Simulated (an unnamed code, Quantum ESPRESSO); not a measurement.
Entries from a set of simulations; values are calculated unless marked as measured.

Complex bands of CaF2, fluorite type, lattice constant set to 5.201 Å. It takes space group Fm-3m (No. 225, cubic). The conventional cell has a = 5.201 Å, b = 5.201 Å, c = 5.201 Å, α = 90.00°, β = 90.00°, γ = 90.00°. Ca has 8 F at 2.25 Å nearest. Nearest to F lie 4 Ca at 2.25 Å. Farther neighbours and most contacts between anions are not listed. The calculation used plane-wave DFT, LDA, GBRV ultrasoft pseudopotentials (and 2 further levels or steps) in Quantum ESPRESSO 7.5 and the unnamed code, with cutoff 40 Ry, fixed occupations, nbnd 28, SCF threshold 1.00e-9 Ry, gbrv-lda-1.5 potentials, 6×6×6 k-mesh, mpi ranks 2, pools 2, omp threads 1 in one of its runs. The gap on the SCF mesh is 7.81 eV. The smallest κ at mid-gap among the four k points, at the zone centre is 0.521 Å⁻¹. The peak of the smallest κ in the stop band at the zone centre is 0.521 Å⁻¹. The peak of the smallest κ in the stop band at (1/2, 0) is 0.715 Å⁻¹, the peak of the smallest κ in the stop band at (1/4, 0) is 0.615 Å⁻¹ and the energy of the peak at the zone centre, over the highest filled level is 3.90 eV. The peak at the zone centre by the unnamed code is 0.523 Å⁻¹. With a gap of 7.81 eV on the mesh, the smallest κ at mid-gap among the four k points, at the zone centre is 0.521 Å⁻¹ (LDA, GBRV ultrasoft). For a barrier with the Fermi level at mid-gap the slowest state found, at the zone centre, loses a factor of ten in probability every 2.2 Å or so. A semilocal gap is too small, often by a third to a half and by more in narrow-gap crystals, so real barriers decay faster.

Wall times in the study that this comes from, which may hold more runs than are used here (LDA, CaF2, 6 atoms), on shared hosts:

| program | run | k-mesh | cutoff | hardware | wall time |
| --- | --- | --- | --- | --- | --- |
| unnamed code | SCF and transmission | 6×6×6 | 420 eV | 2 threads of Arm Neoverse V2 | 21 s |

Each time is that of one step. Some steps read the files of earlier runs, which need not all be listed here.

[Hosts, paths, dates, database ids (printed as entryN), source tags and the programs' standing remarks are cut or masked in the printed files.]

[Maps of the electrostatic potential energy from the unnamed code leave out the sawtooth potential of an applied field or a dipole correction, so their vacuum need not be flat; planar profiles and work functions include it.]
